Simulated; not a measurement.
CaSiB in the AlB2 type, space group P-6m2: Eliashberg function α²F against phonon energy.

Method: DFT PBE, scalar-relativistic, plane waves, PAW; PAW set soft_1. Run with cutoff 420 eV, 9×9×6 k-mesh, Methfessel-Paxton occupations, smearing width 0.2 eV, 18×18×12 scattering mesh, 3×3×2 q-mesh, PAW set soft 1. The program's warnings: eigensolver not converged. The structure is a hand-built model.

The structure was built from a prototype and need not be the compound's stable phase.

The Eliashberg function α²F has structure finer than the step of the table below, so its rows give means over 2 meV, whole bins alone (the curve runs from 0.34 to 86.8 meV). Peaks (meV: height): α²F 21.4: 0.281, 29.6: 0.501, 31.6: 0.635, 83.4: 0.371; α²F tr 21.4: 0.302, 31.0: 0.748, 83.4: 0.400.

Eliashberg function α²F against phonon energy; means over each step:

| phonon energy (meV) | α²F | α²F tr |
| --- | --- | --- |
| 2 | 0 | 0 |
| 4 | 1.5e-4 | 4.6e-5 |
| 6 | 7.2e-4 | 2.5e-4 |
| 8 | 0.00151 | 8.1e-4 |
| 10 | 0.00245 | 0.00167 |
| 12 | 0.00354 | 0.00270 |
| 14 | 0.00594 | 0.00476 |
| 16 | 0.0126 | 0.0118 |
| 18 | 0.0304 | 0.0308 |
| 20 | 0.0910 | 0.0973 |
| 22 | 0.221 | 0.250 |
| 24 | 0.167 | 0.212 |
| 26 | 0.173 | 0.219 |
| 28 | 0.216 | 0.250 |
| 30 | 0.490 | 0.557 |
| 32 | 0.582 | 0.641 |
| 34 | 0.404 | 0.402 |
| 36 | 0.286 | 0.263 |
| 38 | 0.0556 | 0.0474 |
| 40 | 0.0138 | 0.0128 |
| 42 | 0.0152 | 0.0128 |
| 44 | 0.0165 | 0.0125 |
| 46 | 0.0160 | 0.0114 |
| 48 | 0.0178 | 0.0130 |
| 50 | 0.0271 | 0.0205 |
| 52 | 0.0331 | 0.0228 |
| 54 | 0.0172 | 0.0124 |
| 56 | 2.7e-4 | 2.7e-4 |
| 58 | 0 | 0 |
| 60 | 0 | 0 |
| 62 | 0 | 0 |
| 64 | 0 | 0 |
| 66 | 0 | 0 |
| 68 | 0 | 0 |
| 70 | 0.00149 | 0.00145 |
| 72 | 0.0258 | 0.0312 |
| 74 | 0.0475 | 0.0714 |
| 76 | 0.0625 | 0.101 |
| 78 | 0.0740 | 0.114 |
| 80 | 0.0878 | 0.113 |
| 82 | 0.174 | 0.200 |
| 84 | 0.176 | 0.190 |

Question: What are the main numbers here, and why do they look so?

λ = 2∫α²F(ω)/ω dω weights soft modes most: the lower half of the spectrum holds 77 % of the area but 89 % of λ. The coupling constant from the curve is λ = 0.43; modes below 31.0 meV give half. Distinct peaks of the Eliashberg function α²F (α²F) stand at 21.4, 29.6, 31.6 and 83.4 meV; the one at 31.6 meV is strongest.

Cost of the run (DFPT phonons and electron-phonon coupling, PBE, CaSiB, 3 atoms, k-mesh 9×9×6, cutoff 420 eV, q-mesh 3×3×2, dense mesh 18×18×12): 4.9 min of wall time on 4 threads of Arm Neoverse V1, shared host.

[Hosts, paths, dates, database ids (printed as entryN), source tags and the programs' standing remarks are cut or masked in the printed files.]
